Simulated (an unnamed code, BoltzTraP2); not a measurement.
# Band extrema and thermoelectric coefficients of MgH2 (invented, CdI2 type), part 4 of 4

How do electrons and holes move in MgH2 (invented, CdI2 type)? Find the band edges, their curvature and the transport coefficients against doping.

unnamed code; DFT LDA, scalar-relativistic, plane waves, PAW.

So far. Step 9 (Curvature at the band edges): The refined gap is 3.493 eV, 65 meV under the value on the ground-state mesh, which misses an extremum. Step 10 (Transport from the interpolated bands): The thermal density-of-states mass of electrons, 2.0 mₑ, agrees with 2.0 mₑ from the curvature and the valley count.

### Step 11. The same bands in BoltzTraP2

BoltzTraP2 reads the same dense bands, as an independent check.

This step: DFT LDA, scalar-relativistic, plane waves, PAW; rigid bands, constant relaxation time (BoltzTraP2 26.3.1).

Launch:

```
> btp2 -vv -n 2 interpolate -m 5 -e -0.13 -E 0.13 boltztrap.boltztrap
> btp2 -vv -n 2 integrate interpolation.bt2 250:800:250
```

Numbers of over 12 decimals in the logs are rounded to 6 here.

Log:

```text
[... loader messages cut ...]
INFO    │ successfully loaded a VASP calculation
INFO    │ Fermi energy: 0.120403
INFO    │ Number of independent second-order linear response tensors: 2
INFO    │ Nvalence (before BANDANA) = 12.0
INFO    │ BANDANA output
INFO    │ 4 -0.192503 0.012516 True
INFO    │ 5 -0.062118 0.055884 True
INFO    │ 6 0.184922 0.433126 True
INFO    │ 7 0.213609 0.537559 True
INFO    │ Nvalence (after BANDANA chops off low and high lying bands) = 4.0
INFO    │ there are 330 irreducible k points in the input
INFO    │ 1650 irreducible k points have been requested
INFO    │ 12 unique rotations
INFO    │ 19800 total k points in the sphere
INFO    │ 1766 irreducible k points have been generated
INFO    │ the interpolation took 0.286 s
INFO    │ about to save the results to <dir>
INFO    │ saving the results took 0.0438 s
INFO    │ successfully loaded a BT2 calculation
INFO    │ Fermi energy: 0.120403
INFO    │ sucessfully loaded interpolation.bt2
INFO    │ rebuilding the bands took 0.184 s
INFO    │ computing the DOS took 0.084 s
INFO    │ smoothing the DOS took 0.000845 s
INFO    │ Temperatures: [250. 500. 750.]
INFO    │ Fermi level from DFT: 0.120403
INFO    │ Refined Fermi level: 0.120692
INFO    │ Intrinsic chemical potential for each T: [0.12069201 0.12069201 0.12069201]
INFO    │ Chemical potentials: [-0.17054136 -0.17014566 -0.16974997 ...  0.51480674  0.51520243
INFO    │   0.51559813]
INFO    │ computing the FD moments took 0.749 s
INFO    │ trace output file: interpolation.trace
INFO    │ conductivity/seebeck output file: interpolation.condtens
INFO    │ Hall coefficient output file: interpolation.halltens
INFO    │ JSON output file: interpolation.btj
```

Wall time 5.3 s (2 threads of Arm Neoverse V2, shared host); peak memory 0.37 GiB; 5.5 s of CPU time.

Resolved: 1.6 or more steps of the interpolation mesh to the thermal or Fermi wavevector, and some 400 points in the thermal shell; interpolated between the rows of .condtens and .halltens to the stated doping; y agrees with x. Transport, by row:

```csv
T (K),"doping (cm^-3, + holes)",mu - E_VBM (eV),S x (uV/K),S z (uV/K),sigma/tau x (1/(Ω m s)),sigma/tau z (1/(Ω m s)),kappa_e/tau x (W/(m K s)),kappa_e/tau z (W/(m K s)),"R_H xyz, B along z (cm³/C)",resolved by the mesh
250,-1.00e21,3.663,-41.9,-38.8,5.22e19,3.45e19,2.97e14,1.88e14,-0.00458,no
250,-3.00e20,3.568,-97.8,-94.2,1.75e19,1.17e19,9.18e13,6.23e13,-0.0144,no
250,-1.00e20,3.519,-172.2,-168,5.96e18,4.13e18,2.90e13,1.97e13,-0.0432,no
250,-3.00e19,3.483,-266.6,-261.1,1.80e18,1.27e18,8.40e12,5.85e12,-0.145,no
250,-1.00e19,3.457,-358.2,-351.4,6.03e17,4.28e17,2.77e12,1.95e12,-0.435,no
250,-1.00e18,3.406,-555.1,-547.6,6.04e16,4.31e16,2.75e11,1.95e11,-4.35,no
250,1.00e18,0.1113,669.7,673.8,1.99e16,4.91e16,9.11e10,2.05e11,2.64,no
250,1.00e19,0.0614,471.9,475.2,1.99e17,4.92e17,9.13e11,2.07e12,0.263,no
250,3.00e19,0.037,378.5,380.3,5.95e17,1.48e18,2.73e12,6.33e12,0.0868,no
250,1.00e20,0.0084,278.9,276.4,1.97e18,4.96e18,9.04e12,2.22e13,0.0252,no
250,3.00e20,-0.0224,192.3,187.7,5.87e18,1.46e19,2.69e13,7.17e13,0.00756,no
250,1.00e21,-0.0716,104.3,110.2,1.92e19,4.76e19,9.39e13,2.28e14,0.00166,no
500,-1.00e21,3.653,-93.3,-88.8,5.01e19,3.23e19,5.25e14,3.35e14,-0.00471,no
500,-3.00e20,3.547,-168.9,-164.8,1.64e19,1.09e19,1.58e14,1.03e14,-0.015,no
500,-1.00e20,3.482,-253.6,-248.9,5.64e18,3.79e18,5.16e13,3.40e13,-0.0444,no
500,-3.00e19,3.424,-353.7,-348.6,1.71e18,1.16e18,1.53e13,1.01e13,-0.148,no
500,-1.00e19,3.374,-447.3,-442,5.70e17,3.87e17,5.09e12,3.37e12,-0.442,no
500,-1.00e18,3.274,-645.2,-639.8,5.71e16,3.88e16,5.07e11,3.36e11,-4.42,no
500,1.00e18,0.2701,750.5,751,1.92e16,4.77e16,1.54e11,3.81e11,1.94,yes
500,1.00e19,0.1706,552.2,552.7,1.91e17,4.77e17,1.55e12,3.83e12,0.194,yes
500,3.00e19,0.1227,457.8,458.2,5.74e17,1.43e18,4.66e12,1.15e13,0.0643,yes
500,1.00e20,0.0689,354.7,355.1,1.91e18,4.76e18,1.56e13,3.86e13,0.019,yes
500,3.00e20,0.0162,261.8,262.3,5.71e18,1.42e19,4.74e13,1.17e14,0.00604,yes
500,1.00e21,-0.0551,163.4,164,1.88e19,4.69e19,1.66e14,4.06e14,0.00161,no
750,-1.00e21,3.637,-129.3,-124.8,4.84e19,3.10e19,7.15e14,4.51e14,-0.00477,no
750,-3.00e20,3.514,-215.8,-210.8,1.56e19,1.02e19,2.13e14,1.36e14,-0.0154,yes
750,-1.00e20,3.429,-304.7,-299.5,5.30e18,3.50e18,7.05e13,4.52e13,-0.0458,yes
750,-3.00e19,3.346,-406.4,-401,1.60e18,1.06e18,2.11e13,1.35e13,-0.152,yes
750,-1.00e19,3.274,-500.4,-495,5.36e17,3.55e17,7.01e12,4.51e12,-0.456,yes
750,-1.00e18,3.124,-698.5,-693.1,5.36e16,3.55e16,6.98e11,4.49e11,-4.56,yes
750,1.00e18,0.443,792.8,791.6,1.87e16,4.66e16,2.21e11,5.28e11,1.73,yes
750,1.00e19,0.294,594.6,593.3,1.87e17,4.66e17,2.23e12,5.31e12,0.173,yes
750,3.00e19,0.2225,500,498.7,5.61e17,1.40e18,6.71e12,1.60e13,0.0575,yes
750,1.00e20,0.143,396.5,395.2,1.87e18,4.65e18,2.25e13,5.34e13,0.0171,yes
750,3.00e20,0.0671,302.7,301.2,5.59e18,1.39e19,6.82e13,1.62e14,0.0056,yes
750,1.00e21,-0.0283,201.9,199.8,1.85e19,4.60e19,2.37e14,5.59e14,0.0016,yes
```

### Step 12. What came out

| Quantity | Value |
| --- | --- |
| gap | 3.493 eV, indirect |
| valence-band maximum | Γ–K at 0.55 |
| conduction-band minimum | k = (0, 0.45, -0.39) |
| electron masses (mₑ) | 0.272, 0.74, 1.07 |
| electron valleys | 6 |
| hole masses (mₑ) | 0.59, 0.87, 3.44 |
| hole valleys | 6 |
| Seebeck coefficient at 300 K, n-type 1e19 cm⁻³ (x, y, z) | -382, -382, -378 µV/K |
| Seebeck coefficient at 300 K, p-type 1e19 cm⁻³ (x, y, z) | 495, 495, 497 µV/K |

What this shows: MgH2 (invented, CdI2 type) has an indirect gap of 3.49 eV at this level, from Γ–K at 0.55 to k = (0, 0.45, -0.39), with conductivity masses of 0.50 mₑ (from the curvature) for electrons and 0.96 mₑ for holes. The conduction valley is strongly anisotropic: its heaviest mass is 3.9 times its lightest. At 1e20 cm⁻³ and 300 K the power factor over τ is larger for holes, by a factor of 1.3; equal relaxation times are assumed, which favours heavy bands. Between 1e17 and 1e18 cm⁻³ the Seebeck coefficient of holes falls by 198 µV/K, the (k/e) ln 10 = 198 µV/K a decade of a non-degenerate gas. Semilocal functionals usually give gaps that are too small, and light masses that are too light along with them. The structure was built on a prototype and is not known to exist; its stability against other structures was not tested.

[Launcher and loader lines and one remark on files are left out of these logs.]

[Logs are printed without paths, hosts, clocks, repeated set-up lines and the standing remarks that a program may print on its own settings, such as how far it seeks lower states.]

[Hosts, paths, dates, database ids (printed as entryN), source tags and the programs' standing remarks are cut or masked in the printed files.]
